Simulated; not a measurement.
# What SnGe (model cell, started as rocksalt type) distorts into, part 2 of 3

Aim: this structure of SnGe (model cell, started as rocksalt type) is to be tested for unstable modes, and one is followed downhill.

DFT PBEsol, scalar-relativistic, plane waves, PAW.

So far, highest frequency on the path or at a solved wavevector (cm⁻¹): step 2 (response at finite wavevector) 159. Also lowest frequency on the path (cm⁻¹): step 2 -19.9.

The structure was built from a prototype and need not be the compound's stable phase.

## 4. The mode frozen in, largest atomic shift 0.14 Å

The atoms are moved along the unstable eigenvector, the largest shift by 0.14 Å, with the cell fixed.

Input file input.yaml:

```yaml
crystal:
  lattice:
    - [0.0, -2.8519116412, -2.8519116412]
    - [0.0, 2.8519116412, -2.8519116412]
    - [5.7038232824, 0.0, 0.0]
  atoms:
    - { symbol: Sn, position: [0.46616412, 0.5, 0.5] }
    - { symbol: Sn, position: [0.03383588, 0.0, 0.0] }
    - { symbol: Ge, position: [0.534711787, 0.5, 0.0] }
    - { symbol: Ge, position: [-0.034711787, 0.0, 0.5] }
kpoints:
  mp_grid: { grid: [10, 10, 6] }
hamiltonian:
  xc: pbesol
scf:
  occupations: { method: methfessel_paxton, width: 0.15 }
output:
  forces: true
  stress: true
  eigenvalues: true
```

Run with:

```sh
dft run input.yaml --threads 4 --pin off --max-ram 7168MiB --backend cpu --events-out ev --progress --plain --runs-dir out
```

Numbers of over 12 decimals in the logs are rounded to 6 here.

Log:

```text
[...]
Crystal: 4 atoms, lattice volume = 92.783 Å³
Basis set: ecut = 420 eV, 1827 PW (Γ), exchange–correlation on 54×54×80 points (8 copies of the dense FFT grid, shifted against one another)
Bands: 34, of which v1, the nominal top of the filled ones, is band 28 counted from 1 (27 counted from 0)
Symmetry: 8 space group operations
[...]
k-points: 144 of 600
[...]
k-point 0: bands = [... 24 lower, 7.9495, 7.9718, 9.9653, 10.5037, 10.6136, 10.6999, 13.4629, 16.5897, ... 2 higher]
  k-point 1: bands = [... 24 lower, 8.0574, 8.0957, 8.8588, 10.2479, 10.3342, 12.0933, 13.5345, 14.9826, ... 2 higher]
  k-point 2: bands = [... 24 lower, 7.8742, 8.4567, 8.4623, 9.6522, 9.7015, 12.4257, 13.8130, 14.0965, ... 2 higher]
  k-point 143: bands = [... 24 lower, 6.1958, 6.1958, 6.2047, 6.2047, 12.8719, 12.8719, 13.2816, 13.2816, ... 2 higher]
[key lines of the parts left out:]
SCF converged after 8 iterations
Free energy (F): -20406.032657 eV
Fermi energy:    10.440621 eV
P = ⅓ Tr σ = -0.0493 GPa (-0.493 kbar)
```

The job ended after 13 s (4 threads of Arm Neoverse N1, shared host; peak memory 0.62 GiB).

Numbers from this step:

```
pressure                         : -0.04932 GPa
energy from the undistorted cell : -0.663 meV/atom
```

The energy, extrapolated to zero smearing, is -0.66 meV/atom against the undistorted cell.

The run ends at a pressure of -0.05 GPa, with forces up to 0.0062 eV/Å.

## 5. Energy along the mode, all amplitudes (two of the runs are shown above)

An imaginary frequency means negative curvature, so the energy should fall and then rise again as anharmonic terms take over.

This step gave:

```yaml
depth_at_the_lowest_point_sampled: 0.663 meV/atom
largest_atomic_shift_at_that_point: 0.14 Å
```

The energy from the parent by largest atomic shift:

```
largest atomic shift (Å)  energy from the parent (meV/atom)
                   0.000                                  0
                   0.040                             -0.085
                   0.080                             -0.306
                   0.140                             -0.663
                   0.220                             -0.623
                   0.320                               1.39
                   0.450                               11.5
```

Displacement at unit largest shift by atom:

| atom | x (Å) | y (Å) | z (Å) | size |
| --- | --- | --- | --- | --- |
| Sn1 | 0.000 | 0.689 | 0.689 | 0.974 |
| Sn2 | 0.000 | -0.689 | -0.689 | 0.974 |
| Ge3 | 0.000 | -0.707 | -0.707 | 1.000 |
| Ge4 | 0.000 | 0.707 | 0.707 | 1.000 |

The lowest of the steps tried is at 0.14 Å, 0.663 meV/atom below the parent; the bottom of the well need not coincide with a step.

## 6. Relaxation from the frozen mode

Starting from the lowest point found, all atoms and the cell are let go, so that strain and other modes of the same symmetry can join in.

input.yaml: that of step 4 with these lines changed.

```diff
@@ -20 +20,6 @@
   eigenvalues: true
+relax:
+  adjacent_minimum: "off"
+  f_tol: 0.002
+  max_steps: 120
+  cell: { stress_tol: 0.03 }
```

Log:

```text
[...]
Crystal: 4 atoms, lattice volume = 92.783 Å³
Basis set: ecut = 420 eV, 1827 PW (Γ), exchange–correlation on 54×54×80 points (8 copies of the dense FFT grid, shifted against one another)
Bands: 34, of which v1, the nominal top of the filled ones, is band 28 counted from 1 (27 counted from 0)
Symmetry: 8 space group operations
[...]
k-points: 144 of 600
[...]
SCF iter   1: F=—  HF=-20406.037383 eV  |F-HF|=—  |Δ(HF+E_count)|=         —  Δρ=2.58e-3  dr2=5.30e-3  ethr=1.77e-3  ⟨swp⟩=6.2  Hψ=19645  notcnv=0
[...]
SCF iter   8: F=-20406.032657 eV  HF=-20406.032657 eV  |F-HF|=1.86e-8  |Δ(HF+E_count)|=   7.14e-8  S|Δr|=    0.00e0  Δρ=4.47e-6  dr2=2.33e-8  ethr=1.79e-10  ⟨swp⟩=7.4  Hψ=20377  notcnv=0
SCF 1 converged in 8 iterations: F = -20406.032657 eV  dr2 = 2.33e-8
[...]
relax step   1: F+E_penalty+E_count = -20406.03265678 eV  Δ(F+E_penalty+E_count) = +0.000e0 eV  max|allowed force component| = 4.389e-3 eV/Å  Δτ_max = 0.0000 Å  P = -0.049 GPa  Ω = 92.783 Å³  (8 SCF iters, dr2 threshold 1.00e-7 eV, accepted)
Crystal: 4 atoms, lattice volume = 92.551 Å³
Basis set: ecut = 420 eV, 1843 PW (Γ), exchange–correlation on 54×54×80 points (8 copies of the dense FFT grid, shifted against one another)
[...]
SCF iter   4: F=-20406.037979 eV  HF=-20406.037979 eV  |F-HF|=6.53e-8  |Δ(HF+E_count)|=   7.68e-7  S|Δr|=    0.00e0  Δρ=1.32e-5  dr2=2.22e-7  ethr=7.14e-10  ⟨swp⟩=7.1  Hψ=21828  notcnv=0
SCF 2 converged in 4 iterations: F = -20406.037979 eV  dr2 = 2.22e-7
relax step   2: F+E_penalty+E_count = -20406.03797919 eV  Δ(F+E_penalty+E_count) = -5.322e-3 eV  max|allowed force component| = 6.384e-3 eV/Å  Δτ_max = 0.0160 Å  P = +0.075 GPa  Ω = 92.551 Å³  energy of the carried Pulay correction = +5.241e-5 eV  (4 SCF iters, dr2 threshold 4.00e-7 eV, accepted)
Crystal: 4 atoms, lattice volume = 93.365 Å³
Basis set: ecut = 420 eV, 1835 PW (Γ), exchange–correlation on 54×54×80 points (8 copies of the dense FFT grid, shifted against one another)
[...]
SCF iter   6: F=-20406.042630 eV  HF=-20406.042630 eV  |F-HF|=3.96e-7  |Δ(HF+E_count)|=   1.06e-7  S|Δr|=    0.00e0  Δρ=1.44e-5  dr2=1.55e-7  ethr=7.14e-10  ⟨swp⟩=6.4  Hψ=21898  notcnv=0
SCF 3 converged in 6 iterations: F = -20406.042630 eV  dr2 = 1.55e-7
relax step   3: F+E_penalty+E_count = -20406.04262991 eV  Δ(F+E_penalty+E_count) = -4.651e-3 eV  max|allowed force component| = 4.907e-2 eV/Å  Δτ_max = 0.1035 Å  P = -0.612 GPa  Ω = 93.365 Å³  energy of the carried Pulay correction = -1.312e-4 eV  (6 SCF iters, dr2 threshold 4.00e-7 eV, accepted)
[...]
relax step   4: F+E_penalty+E_count = -20406.05231061 eV  Δ(F+E_penalty+E_count) = -9.681e-3 eV  max|allowed force component| = 2.318e-2 eV/Å  Δτ_max = 0.1953 Å  P = -0.019 GPa  Ω = 91.710 Å³  energy of the carried Pulay correction = +2.440e-4 eV  (7 SCF iters, dr2 threshold 4.00e-7 eV, accepted)
[...]
relax step   5: F+E_penalty+E_count = -20406.05393486 eV  Δ(F+E_penalty+E_count) = -1.624e-3 eV  max|allowed force component| = 2.425e-2 eV/Å  Δτ_max = 0.1015 Å  P = +0.174 GPa  Ω = 91.763 Å³  energy of the carried Pulay correction = +2.319e-4 eV  (6 SCF iters, dr2 threshold 3.80e-7 eV, accepted)
[...]
relax step   6: F+E_penalty+E_count = -20406.05520093 eV  Δ(F+E_penalty+E_count) = -1.266e-3 eV  max|allowed force component| = 4.188e-3 eV/Å  Δτ_max = 0.0457 Å  P = -0.146 GPa  Ω = 92.034 Å³  energy of the carried Pulay correction = +1.699e-4 eV  (6 SCF iters, dr2 threshold 4.00e-7 eV, accepted)
[...]
relax step   7: F+E_penalty+E_count = -20406.05534359 eV  Δ(F+E_penalty+E_count) = -1.427e-4 eV  max|allowed force component| = 1.496e-3 eV/Å  Δτ_max = 0.0032 Å  P = -0.003 GPa  Ω = 91.852 Å³  energy of the carried Pulay correction = +2.115e-4 eV  (4 SCF iters, dr2 threshold 9.80e-8 eV, accepted)
[...]
relax step   8: F+E_penalty+E_count = -20406.05536552 eV  Δ(F+E_penalty+E_count) = -2.193e-5 eV  max|allowed force component| = 7.081e-4 eV/Å  Δτ_max = 0.0008 Å  P = -0.004 GPa  Ω = 91.852 Å³  energy of the carried Pulay correction = +2.115e-4 eV  (3 SCF iters, dr2 threshold 8.34e-9 eV, accepted)
Basis set: ecut = 420 eV, 1811 PW (Γ), exchange–correlation on 60×60×80 points (8 copies of the dense FFT grid, shifted against one another)
[...]
SCF iter   7: F=-20406.055215 eV  HF=-20406.055215 eV  |F-HF|=0.00e0  |Δ(HF+E_count)|=  7.28e-12  S|Δr|=    0.00e0  Δρ=6.40e-8  dr2=4.16e-12  ethr=1.00e-12  ⟨swp⟩=5.8  Hψ=19066  notcnv=0
SCF 9 converged in 7 iterations: F = -20406.055215 eV  dr2 = 4.16e-12
relax step   9: F+E_penalty+E_count = -20406.05521504 eV  Δ(F+E_penalty+E_count) = +1.505e-4 eV  max|allowed force component| = 6.882e-4 eV/Å  Δτ_max = 0.0000 Å  P = -0.004 GPa  Ω = 91.852 Å³  stress off target by 9.25e-3 GPa  SCF on the basis re-selected at this cell (its energy is not comparable with the rows above)  (7 SCF iters)
basis re-selected at this cell: Δ(F+E_penalty+E_count) = +1.505e-4 eV, ΔP = -0.000 GPa vs the last step (what re-selecting the basis moved, of the pressure what is left beyond the Pulay correction that the steps carried, after the strain that the cell walked since its last selection, with what the two solves' SCF thresholds leave and, on support functions, any second-order correction that the steps lacked; it is no measure of the basis error at this ecutwfc). The dense FFT grid was sized anew with the basis: this SCF ran on 30×30×40 points, the steps before it on 27×27×40, so part of this shift can come from that change (see relax.cell in the input reference). [rest of the remark cut]
SCF converged after 7 iterations
[...]
Free energy (F): -20406.055215 eV
[...]
Internal energy: -20406.055188 eV  (E = F + TS)
E sigma→0 (E₀):  -20406.055208 eV
Entropy (-TS):   -0.000027 eV (-0.007 meV/atom)
Fermi energy:    10.665233 eV
Step filling:    the computed levels leave a gap of 0.0175 eV = 0.1 smearing widths at the electron count; against every level under it full and every level over it empty, smearing changes F+E_penalty+E_count by -0.370 meV and its σ→0 estimate by -0.363 meV
[...]
--- Forces (eV/Å), atoms counted from 1 ---
  atom   1  Sn    -0.00000000    -0.00068818    -0.00068818
  atom   2  Sn     0.00000000     0.00068818     0.00068818
  atom   3  Ge     0.00000000    -0.00029147    -0.00029147
  atom   4  Ge    -0.00000000     0.00029147     0.00029147
  max |Σ_I F_I| component: 0.00e0 eV/Å
--- Stress (GPa, compression-positive) ---
       -0.007360      -0.000000       0.000000
       -0.000000      -0.001947       0.007300
        0.000000       0.007300      -0.001947
  P = ⅓ Tr σ = -0.0038 GPa (-0.038 kbar)
--- Band table (eV; the first three rows and the last of 144) ---
  k-point 0: bands = [... 24 lower, 7.6403, 8.0130, 10.1325, 10.4242, 11.0856, 11.1441, 14.1061, 15.4702, ... 2 higher]
  k-point 1: bands = [... 24 lower, 7.7150, 8.1539, 9.2352, 9.9430, 10.7881, 12.5417, 13.7874, 15.9610, ... 2 higher]
  k-point 2: bands = [... 24 lower, 8.4545, 8.4834, 8.5660, 9.4577, 10.0163, 13.3246, 13.6716, 14.2227, ... 2 higher]
  k-point 143: bands = [... 24 lower, 6.2459, 6.2459, 6.3186, 6.3186, 13.4757, 13.4757, 14.0788, 14.0788, ... 2 higher]
--- Relaxed structure (8 steps of the walk, 8 accepted, 1 SCFs on fresh bases) ---
  F+E_penalty+E_count = -20406.05521504 eV   max|allowed force component| = 6.882e-4 eV/Å   (the final SCF, on the basis selected at the relaxed cell)
  cell:  # Å, volume = 91.8521 Å³
    - [0, -2.914016, -2.914016]
    - [0, 2.875743, -2.875743]
    - [5.480463, 0, 0]
  atoms:
    - { symbol: Sn, position: [0.406836, 0.5, 0.5] }
    - { symbol: Sn, position: [0.093164, 0.0, 0] }
    - { symbol: Ge, position: [0.595033, 0.500000, 0] }
    - { symbol: Ge, position: [-0.095033, 0.0, 0.5] }
```

Elapsed: 2 min, on 4 threads; peak memory 0.67 GiB.

Step by step:

| step | energy less that of the first step (eV) | largest force component (eV/Å) | pressure (GPa) | volume (Å³) |
| --- | --- | --- | --- | --- |
| 1 | 0.0000 | 0.0044 | -0.05 | 92.78 |
| 2 | -0.0053 | 0.0064 | 0.08 | 92.55 |
| 3 | -0.0100 | 0.0491 | -0.61 | 93.37 |
| 4 | -0.0197 | 0.0232 | -0.02 | 91.71 |
| 5 | -0.0213 | 0.0243 | 0.17 | 91.76 |
| 6 | -0.0225 | 0.0042 | -0.15 | 92.03 |
| 7 | -0.0227 | 0.0015 | 0.00 | 91.85 |
| 8 | -0.0227 | 0.0007 | 0.00 | 91.85 |
| 9* | -0.0226 | 0.0007 | 0.00 | 91.85 |

Relaxation steps marked * repeat the geometry before them on a plane-wave basis chosen anew for their cell, so energy and pressure can jump there.

Forces are held to the 8 operations that the run works with; a distortion that breaks them can't arise in this run.

| cell as run | before | after | change |
| --- | --- | --- | --- |
| a (Å) | 4.033 | 4.121 | +2.2 % |
| b (Å) | 4.033 | 4.067 | +0.8 % |
| c (Å) | 5.704 | 5.480 | -3.9 % |
| volume (Å³/atom) | 23.20 | 22.96 | -1.0 % |

The atoms that moved most (Å, as changes of fractional coordinates times the final cell):

| atom | dx | dy | dz | length |
| --- | --- | --- | --- | --- |
| Ge4 | 0.000 | 0.176 | 0.176 | 0.249 |
| Ge3 | 0.000 | -0.176 | -0.176 | 0.249 |
| Sn2 | 0.000 | -0.173 | -0.173 | 0.244 |
| Sn1 | 0.000 | 0.173 | 0.173 | 0.244 |

This step gave:

```yaml
pressure: -0.003751 GPa
volume_per_atom: 22.96 Å³
```

The distorted start has space group Pmmn; the relaxation ends in Pmmn.

## 7. The new phase in its own primitive cell

The relaxed structure is symmetrised, reduced to its primitive cell and relaxed tightly, as its phonons need.

input.yaml, the sections that differ from step 6:

```yaml
crystal:
  lattice:
    - [4.0669142005, 0.0, 0.0]
    - [0.0, 5.4804626699, 0.0]
    - [0.0, 0.0, 4.1210414624]
  atoms:
    - { symbol: Sn, position: [0.5, 0.5, 0.156835895] }
    - { symbol: Sn, position: [0.0, 0.0, 0.843164105] }
    - { symbol: Ge, position: [0.5, 0.0, 0.3450329381] }
    - { symbol: Ge, position: [0.0, 0.5, 0.6549670619] }
kpoints:
  mp_grid: { grid: [10, 8, 10] }
relax:
  adjacent_minimum: "off"
  f_tol: 0.001
  max_steps: 60
  cell: { stress_tol: 0.01 }
# hamiltonian, scf, output: as in step 6
```

Log:

```text
[...]
Crystal: 4 atoms, lattice volume = 91.852 Å³
Basis set: ecut = 420 eV, 1811 PW (Γ), exchange–correlation on 60×80×60 points (8 copies of the dense FFT grid, shifted against one another)
Bands: 34, of which v1, the nominal top of the filled ones, is band 28 counted from 1 (27 counted from 0)
Symmetry: 8 space group operations
[...]
k-points: 180 of 800
[...]
--- Relaxed structure (7 steps of the walk, 7 accepted, 1 SCFs on fresh bases) ---
[...]
cell:  # Å, volume = 91.9087 Å³
    - [4.042400, 0, 0]
    - [0, 5.509819, 2.0312279967726443e-18]
    - [0, 1.5273846933146794e-18, 4.126481]
  atoms:
    - { symbol: Sn, position: [0.5, 0.5, 0.156784] }
    - { symbol: Sn, position: [0, 0, 0.843216] }
    - { symbol: Ge, position: [0.5, 0, 0.343880] }
    - { symbol: Ge, position: [0, 0.5, 0.656120] }
[key lines of the parts left out:]
SCF converged after 7 iterations
Free energy (F): -20406.061515 eV
Fermi energy:    10.646011 eV
P = ⅓ Tr σ = -0.0002 GPa (-0.002 kbar)
```

It took 2.1 min on 4 threads; peak memory 0.73 GiB.

Step by step:

| step | energy less that of the first step (eV) | largest force component (eV/Å) | pressure (GPa) | volume (Å³) |
| --- | --- | --- | --- | --- |
| 1 | 0.0000 | 0.0326 | 0.04 | 91.85 |
| 2 | -0.0015 | 0.0085 | 0.05 | 91.79 |
| 3 | -0.0018 | 0.0018 | -0.03 | 91.92 |
| 4 | -0.0018 | 0.0007 | 0.00 | 91.88 |
| 5 | -0.0018 | 0.0008 | 0.00 | 91.89 |
| 6 | -0.0018 | 0.0003 | 0.00 | 91.90 |
| 7 | -0.0018 | 0.0000 | 0.00 | 91.91 |
| 8* | -0.0018 | 0.0000 | 0.00 | 91.91 |

Relaxation steps marked * repeat the geometry before them on a plane-wave basis chosen anew for their cell, so energy and pressure can jump there.

The run keeps the 8 symmetry operations that it works with, so distortions that break them were not tested.

```csv
"conventional cell, symmetrised",before,after,change
a (Å),4.067,4.042,-0.6 %
b (Å),5.480,5.510,+0.5 %
c (Å),4.121,4.126,+0.1 %
volume (Å³/atom),22.96,22.98,+0.1 %
```

The relaxed structure:

```xyz
4
Lattice="4.0424 0.0000 0.0000 0.0000 5.5098 0.0000 0.0000 0.0000 4.1265" Properties=species:S:1:pos:R:3 pbc="T T T"
Sn    2.0212    2.7549    0.6470
Sn    0.0000    0.0000    3.4795
Ge    2.0212    0.0000    1.4190
Ge    0.0000    2.7549    2.7075
```

This step gave:

| Property | Result |
| --- | --- |
| pressure | -1.98e-4 GPa |
| volume per atom | 22.98 Å³ |

The largest force component left is 0.048 meV/Å and the pressure is 0.000 GPa, within the tolerances set. The cell now holds 22.98 Å³/atom.

[end of part 2 of 3]

[Logs are printed without paths, hosts, clocks, repeated set-up lines and the standing remarks that a program may print on its own settings, such as how far it seeks lower states.]

[Hosts, paths, dates, database ids (printed as entryN), source tags and the programs' standing remarks are cut or masked in the printed files.]
